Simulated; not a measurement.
**Hf2CO2/Hf2CO2 (MXene multilayer): a band-gap study from PBE to G0W0 at the band limit**

Wanted: the gap of Hf2CO2/Hf2CO2 (MXene multilayer) by functionals, hybrids and G0W0, carried to the basis limit, with what remains uncertain.

Calculated with an electronic-structure code; density functionals, hybrids, G0W0, plane waves, PAW.

This is a report of a sequence of runs, with most program output left out.

**1. The starting structure**

The cell holds 10 atoms: 2 C, 4 Hf and 4 O. Cell: a = 3.270 Å, b = 3.270 Å, c = 50.600 Å, α = 90.0°, β = 90.0°, γ = 120.0°. Regions: layer 1 (Hf2CO2), 5 atoms (1 C, 2 Hf and 2 O); layer 2 (Hf2CO2), 5 atoms (1 C, 2 Hf and 2 O). Vacuum lies along c.

The start is a generated structure, not a measured one. At the settings of the band run the largest force is still 0.10 eV/Å. Spin-orbit coupling is left out unless a step names it. The default PAW set here is soft_2. Its files were made with PBE. The Coulomb interaction is cut off across the vacuum.

**2. Relaxing the structure**

Gaps follow bond lengths, so the structure is brought to rest first.

This step: DFT, PBE-D3(BJ), plane waves, PAW.

input.yaml

```yaml
crystal:
  lattice:
    - [3.27, 0.0, 0.0]
    - [-1.635, 2.8319030704, 0.0]
    - [0.0, 0.0, 50.6]
  atoms:
    - { symbol: C, position: [0.0, 0.0, 0.4288537549] }
    - { symbol: Hf, position: [0.3333333333, 0.6666666667, 0.4545454545] }
    - { symbol: Hf, position: [0.6666666667, 0.3333333333, 0.4031620553] }
    - { symbol: O, position: [0.6666666667, 0.3333333333, 0.4733201581] }
    - { symbol: O, position: [0.3333333333, 0.6666666667, 0.3843873518] }
    - { symbol: C, position: [0.0, 0.0, 0.5711462451] }
    - { symbol: Hf, position: [0.3333333333, 0.6666666667, 0.5968379447] }
    - { symbol: Hf, position: [0.6666666667, 0.3333333333, 0.5454545455] }
    - { symbol: O, position: [0.6666666667, 0.3333333333, 0.6156126482] }
    - { symbol: O, position: [0.3333333333, 0.6666666667, 0.5266798419] }
  periodic: [true, true, false]
kpoints:
  mp_grid: { grid: [9, 9, 1] }
hamiltonian:
  xc: pbe
  dispersion: d3bj
scf:
  occupations: { method: fermi_dirac, width: 0.02 }
relax:
  f_tol: 0.01
  max_steps: 100
  cell: {}
output:
  write_density: true
  write_potential: true
  elf: true
  volumetric_format: npy
```

The run is started by

```bash
$ dft run input.yaml --threads 4 --pin off --max-ram 17510MiB --backend cpu --events-out ev --progress --plain --runs-dir out
```

Elapsed: 2.2 min, on 4 threads of Arm Neoverse V2, shared host; peak memory 1.4 GiB; 8.3 min of CPU time.

Step by step:

```csv
step,energy less that of the first step (eV),largest force component (eV/Å),volume (Å³)
1,0.0000,2.0420,468.57
2,0.1059,2.0453,462.01
3,-0.2831,0.1360,468.81
4,-0.3071,0.1293,465.04
5,-0.3214,0.0298,466.93
6,-0.3425,0.0941,469.16
7,-0.3458,0.0718,473.09
8,-0.3404,0.0647,477.02
9,-0.3457,0.0814,474.81
10,-0.3451,0.0346,476.80
11,-0.3454,0.0677,476.26
12,-0.3457,0.0036,476.41
13,-0.3459,0.0022,476.20
14*,-0.3536,0.0027,476.20
15,-0.3533,0.0012,476.52
16*,-0.3537,0.0012,476.52
```

Relaxation steps marked * repeat the geometry before them on a plane-wave basis chosen anew for their cell, so energy and pressure can jump there. Relaxation steps 2, 8, 11 were tried and not accepted.

The run keeps the 12 symmetry operations that it works with, so distortions that break them were not tested.

```csv
cell as run,before,after,change
a (Å),3.270,3.298,+0.8 %
b (Å),3.270,3.298,+0.8 %
```

The atoms that moved most (Å, along periodic axes as changes of fractional coordinates times the final cell, across vacuum about the mean position):

```csv
atom,dx,dy,dz,length
Hf2,0.000,0.000,0.571,0.571
Hf8,0.000,0.000,-0.571,0.571
C6,0.000,0.000,-0.498,0.498
C1,0.000,0.000,0.498,0.498
O10,0.000,0.000,-0.491,0.491
O4,0.000,0.000,0.491,0.491
O9,0.000,0.000,-0.458,0.458
O5,0.000,0.000,0.458,0.458
```

**3. PBE bands**

The cheap functional maps the bands first; the places of the edges decide which points the dearer methods must see.

This step: DFT, PBE, plane waves, PAW.

The cell differs from the one that the last finished run ended in (c 50.600 → 44.800 Å).

input.yaml

```yaml
crystal:
  lattice:
    - [3.2976066903, 0.0, 0.0]
    - [-1.6488033452, 2.8558111655, 0.0]
    - [0.0, 0.0, 44.8]
  atoms:
    - { symbol: C, position: [0.0, 0.0, 0.4307675637] }
    - { symbol: Hf, position: [0.3333333333, 0.6666666667, 0.4614024845] }
    - { symbol: Hf, position: [0.6666666667, 0.3333333333, 0.4001928787] }
    - { symbol: O, position: [0.6666666667, 0.3333333333, 0.4808278498] }
    - { symbol: O, position: [0.3333333333, 0.6666666667, 0.379651589] }
    - { symbol: C, position: [0.0, 0.0, 0.5692324363] }
    - { symbol: Hf, position: [0.3333333333, 0.6666666667, 0.5998071213] }
    - { symbol: Hf, position: [0.6666666667, 0.3333333333, 0.5385975155] }
    - { symbol: O, position: [0.6666666667, 0.3333333333, 0.620348411] }
    - { symbol: O, position: [0.3333333333, 0.6666666667, 0.5191721502] }
  periodic: [true, true, false]
kpoints:
  mp_grid: { grid: [6, 6, 1] }
  band_path:
    path:
      - [0, 0, 0]
      - [0.5, 0, 0]
      - [0.3333333333333, 0.3333333333333, 0]
      - [0, 0, 0]
    npoints: 10
hamiltonian:
  xc: pbe
scf:
  occupations: { method: fermi_dirac, width: 0.02 }
  n_extra_bands: 7
output:
  eigenvalues: true
  forces: true
  stress: true
  write_density: true
  write_potential: true
  elf: true
  volumetric_format: npy
```

The job ended after 11 s (4 threads; peak memory 1.2 GiB).

This step gave:

```
filled bands                    : 68
gap                             : 0.7677 eV
valence top at                  : Γ
conduction bottom at            : M
least direct gap                : 1.986 eV
cell height                     : 44.8 Å
thickness between outer atoms   : 10.78 Å
ionisation potential (top face) : 5.294 eV
electron affinity (top face)    : 4.526 eV
```

The gap is indirect, with the least direct gap 1.22 eV higher.

Electronic bands along the path, in eV, zero at the top of the highest nominally filled band:

```csv
point,band 65,band 66,band 67,band 68,band 69,band 70,band 71,band 72
Γ,-0.04,-0.04,0.00,0.00,2.10,2.10,2.25,2.25
halfway,-1.29,-1.13,-1.03,-0.98,1.37,1.68,3.44,3.48
M,-1.59,-1.34,-1.22,-1.22,0.77,1.38,3.49,3.95
halfway,-2.18,-2.02,-1.80,-1.63,1.76,2.10,3.62,3.79
K,-2.44,-2.41,-2.38,-2.38,2.38,2.51,3.45,3.45
halfway,-1.72,-1.72,-1.33,-1.04,1.90,2.03,2.96,3.13
Γ,-0.04,-0.04,0.00,0.00,2.10,2.10,2.25,2.25
```

ELF in the ca plane at fractional y = 0.333, with atoms of Hf and O within 0.2 Å of it. It is the smooth field of the valence electrons, not physical close to the nuclei.

Ten even steps from '0' (0.00) to '9' (0.84), each cell a mean:
```
00000000000000011124542353113687201245423541
00000000000000000169994122137999711599951221
00000000000000000289996111148759921799971111
00000000000000000279995111138879821799961111
00000000000000001137873233115898511378732331
00000000000000123322222564111354112222225641
00000000000000246652126885222110036531258852
00000000000000246763136885232100147641368852
00000000000000135531114775211121024311147752
```
Columns run along c (16.0 Å, from fractional 0.24 to 0.59 of the cell), rows up along a (3.3 Å). Atoms in or near the plane, at fractional coordinates: Hf at (0.40, 0.67), O at (0.48, 0.67), Hf at (0.54, 0.67).

Valence density in the ca plane at fractional y = 0.333, with atoms of Hf and O within 0.2 Å of it. It is the smooth field of the valence electrons, not physical close to the nuclei.

Ten steps, logarithmic in the rise over the least value, from '0' (0 e/Å³) to '9' (29 e/Å³), each cell a mean:
```
00000000000000000000013442111111222100134421
00000000000000000000136875210012454211368752
00000000000000000000148996200013566311489962
00000000000000000000147986200012565311479862
00000000000000000000025663111012343210256641
00000000000000000000112221111111111001122211
00000000000000000000111111121222110001111111
00000000000000000000111111122222200001111111
00000000000000000000111111111112110001111111
```
Columns run along c (16.0 Å, from fractional 0.21 to 0.57 of the cell), rows up along a (3.3 Å). Atoms in or near the plane, at fractional coordinates: Hf at (0.40, 0.67), O at (0.48, 0.67), Hf at (0.54, 0.67).

**4. PBE+SOC**

The many-body steps leave out spin-orbit coupling, so its effect is taken from a two-component run, with twice the bands.

This step: DFT, PBE with spin-orbit coupling, plane waves, PAW.

input.yaml: that of step 3 with these lines changed.

```diff
@@ -20,8 +20,4 @@
   band_path:
-    path:
-      - [0, 0, 0]
-      - [0.5, 0, 0]
-      - [0.3333333333333, 0.3333333333333, 0]
-      - [0, 0, 0]
-    npoints: 10
+    path: [[0.0, 0.0, 0.0], [0.5, 0.0, 0.0], [0.3333333333, 0.3333333333, 0.0]]
+    npoints: 1
 hamiltonian:
@@ -30,3 +26,6 @@
   occupations: { method: fermi_dirac, width: 0.02 }
-  n_extra_bands: 7
+  n_extra_bands: 14
+magnetization:
+  noncollinear: true
+  spin_orbit: true
 output:
@@ -35,5 +34 @@
   stress: true
-  write_density: true
-  write_potential: true
-  elf: true
-  volumetric_format: npy
```

Wall time 63 s (4 threads); peak memory 3.7 GiB.

This step gave:

```yaml
gap: 0.7308 eV
valence_top_at: Γ
conduction_bottom_at: M
least_direct_gap: 1.919 eV
ionisation_potential_top_face: 5.254 eV
electron_affinity_top_face: 4.523 eV
```

The gap stands −0.04 eV against PBE.

**5. HSE06**

The screened hybrid is the usual rung above semilocal functionals: a quarter of exact exchange, cut off beyond a few ångström.

This step: DFT, HSE06, plane waves, PAW.

input.yaml: that of step 4 with these lines changed.

```diff
@@ -23,12 +23,7 @@
 hamiltonian:
-  xc: pbe
+  xc: hse06
 scf:
-  occupations: { method: fermi_dirac, width: 0.02 }
-  n_extra_bands: 14
-magnetization:
-  noncollinear: true
-  spin_orbit: true
+  occupations: { method: fixed }
+  n_extra_bands: 7
 output:
   eigenvalues: true
-  forces: true
-  stress: true
```

It took 2.7 min on 4 threads; peak memory 7.9 GiB.

Numbers from this step:

```
gap                             : 1.538 eV
valence top at                  : Γ
conduction bottom at            : M
least direct gap                : 2.909 eV
ionisation potential (top face) : 5.857 eV
electron affinity (top face)    : 4.319 eV
```

The gap stands +0.77 eV against PBE.

**6. G0W0, 6×6×1 mesh, 119 empty bands, screening to 25 eV**

G0W0 replaces the xc potential by the self-energy, built once from these orbitals. Only a window of levels is corrected, while the sums run over the empty bands that the input names.

This step: G0W0 on PBE, plane waves, PAW.

input.yaml: that of step 5 with these lines changed.

```diff
@@ -19,11 +19,11 @@
   mp_grid: { grid: [6, 6, 1] }
-  band_path:
-    path: [[0.0, 0.0, 0.0], [0.5, 0.0, 0.0], [0.3333333333, 0.3333333333, 0.0]]
-    npoints: 1
 hamiltonian:
-  xc: hse06
+  xc: pbe
 scf:
   occupations: { method: fixed }
-  n_extra_bands: 7
-output:
-  eigenvalues: true
+gw:
+  n_empty_bands: 119
+  ecut_chi: 25
+  qp_bands: [v3, c3]
+  qp_kpoints: band_edges
+  screening: { model: contour_deformation }
```

The job ended after 75 s (4 threads; peak memory 1.4 GiB).

This step gave:

* bands summed: 187
* plane waves in the screening matrix: 151
* G0W0 gap on the mesh: 1.341 eV
* k of the valence top: 0, 0, 0
* k of the conduction bottom: 0, -0.5, 0
* starting gap on the mesh: 0.7678 eV
* least direct G0W0 gap on the computed points: 2.662 eV

The gap on the mesh goes from 0.77 eV to 1.34 eV, a correction of +0.57 eV. Between the two edge states, bare exchange in place of the xc potential would open the gap by 6.06 eV, and correlation takes back 5.49 eV.

**7. G0W0, 6×6×1 mesh, 289 empty bands, screening to 45 eV**

Bands and screening cutoff are moved together, since each hides the error of the other.

input.yaml: that of step 6 with these lines changed.

```diff
@@ -23,5 +23,6 @@
   occupations: { method: fixed }
+  convergence: { dr2_threshold: 1.0e-10 }
 gw:
-  n_empty_bands: 119
-  ecut_chi: 25
+  n_empty_bands: 289
+  ecut_chi: 45.0
   qp_bands: [v3, c3]
```

Run time: 2.8 min. Hardware: 4 threads; peak memory 2.5 GiB; 11 min of CPU time.

Numbers from this step:

```yaml
bands_summed: 357
plane_waves_in_the_screening_matrix: 271
q_points_in_the_mesh: 36
g0w0_gap_on_the_mesh: 1.345 eV
k_of_the_valence_top: 0, 0, 0
k_of_the_conduction_bottom: 0, -0.5, 0
starting_gap_on_the_mesh: 0.7678 eV
z_at_the_valence_top: 0.7548
z_at_the_conduction_bottom: 0.7725
least_direct_g0w0_gap_on_the_computed_points: 2.704 eV
```

Against the run with 6×6×1 mesh, 119 empty bands, screening to 25 eV, the gap moves by +0.005 eV.

Limits: finite bands, cutoff and mesh; coarse mesh for a sheet; no spin-orbit coupling. v1 is the top filled band, c1 the lowest empty one. The levels before and after the correction (eV, zero at the valence-band top of each column):

```csv
,conduction bottom,valence top
Kohn-Sham,0.77,0.00
G0W0,1.35,0.00
```

```csv
,level,occupation,energy (eV)
Kohn-Sham,Γ v3,2,-0.045
Kohn-Sham,Γ v2-v1,2,0.000
Kohn-Sham,Γ c1-c2,0,2.100
Kohn-Sham,Γ c3,0,2.253
Kohn-Sham,(0 -0.5 0) v3,2,-1.340
Kohn-Sham,(0 -0.5 0) v2,2,-1.224
Kohn-Sham,(0 -0.5 0) v1,2,-1.218
Kohn-Sham,(0 -0.5 0) c1,0,0.768
Kohn-Sham,(0 -0.5 0) c2,0,1.378
Kohn-Sham,(0 -0.5 0) c3,0,3.494
G0W0,Γ v3,2,-0.050
G0W0,Γ v2-v1,2,0.000
G0W0,Γ c1-c2,0,2.856
G0W0,Γ c3,0,3.032
G0W0,(0 -0.5 0) v3,2,-1.522
G0W0,(0 -0.5 0) v2,2,-1.361
G0W0,(0 -0.5 0) v1,2,-1.358
G0W0,(0 -0.5 0) c1,0,1.345
G0W0,(0 -0.5 0) c2,0,2.047
G0W0,(0 -0.5 0) c3,0,4.321
```

How the two edges are built up, in eV (the quasiparticle level is the starting level plus Σx plus Σc less Vxc):

```csv
run,edge,start,Σx,Σc,Vxc,Z,QP
187 bands,valence top,-5.29,-19.70,2.44,-17.61,0.77,-4.93
187 bands,conduction bottom,-4.53,-12.28,-3.04,-16.26,0.78,-3.59
357 bands,valence top,-5.29,-19.70,2.23,-17.61,0.75,-5.14
357 bands,conduction bottom,-4.53,-12.28,-3.25,-16.26,0.77,-3.80
```

**8. The ladder**

Times are wall times on 4 threads of Arm Neoverse V2, shared host, good to a factor of about two. G0W0 rows are gaps on the mesh, lowered by the amount that the mesh misses the start's edges, a rough step that assumes the same correction there.

```csv
level,gap (eV),least direct gap (eV),time
PBE,0.77,1.99,11 s
PBE+SOC,0.73,1.92,63 s
HSE06,1.54,2.91,2.7 min
G0W0@PBE (119 empty bands),1.34,-,75 s
G0W0@PBE (289 empty bands),1.35,-,2.8 min
```

**9. Adding up the best estimate**

```csv
term,eV,running total (eV)
"G0W0 on the mesh, top rung",1.345,1.345
"to the limit, by a line in one over the bands through the two top rungs",+0.005,1.351
"spin-orbit change, from PBE",−0.037,1.314
```

**10. Summary of results**

```
PBE gap                                        : 0.77 eV, indirect
HSE06                                          : 1.54 eV
G0W0, top rung on the mesh                     : 1.35 eV
best estimate, G0W0@PBE with spin-orbit change : 1.31 eV
GW settings of the top rung                    : 6×6×1 mesh, 289 empty bands, screening to 45 eV
known limits                                   : one-shot GW, static lattice; one k mesh, untested; coarse mesh for a sheet
```

In words: The best estimate for G0W0@PBE is 1.31 eV, indirect by PBE+SOC, against 0.73 eV at the start (both with spin-orbit coupling). The limit rests on the two highest rungs, unchecked by another pair. Among the functionals HSE06 comes nearest: +0.19 eV from the estimate without its spin-orbit term (1.35 eV). All runs took 10 min, 40 % of it in G0W0. The mesh in the plane is coarse for a sheet; gap and any exciton binding can still move on denser ones.

[Paths, hosts, dates, memory and timing lines, banners, echoed tables and standing remarks are left out of the program output.]

[Logs are printed without paths, hosts, clocks, repeated set-up lines and the standing remarks that a program may print on its own settings, such as how far it seeks lower states.]

[Runs of the session that timed out or met a known fault of the program may be left out.]

[Cells called generated may have been cut or substituted from an entry of the Crystallography Open Database or the Materials Project.]

[Hosts, paths, dates, database ids (printed as entryN), source tags and the programs' standing remarks are cut or masked in the printed files.]
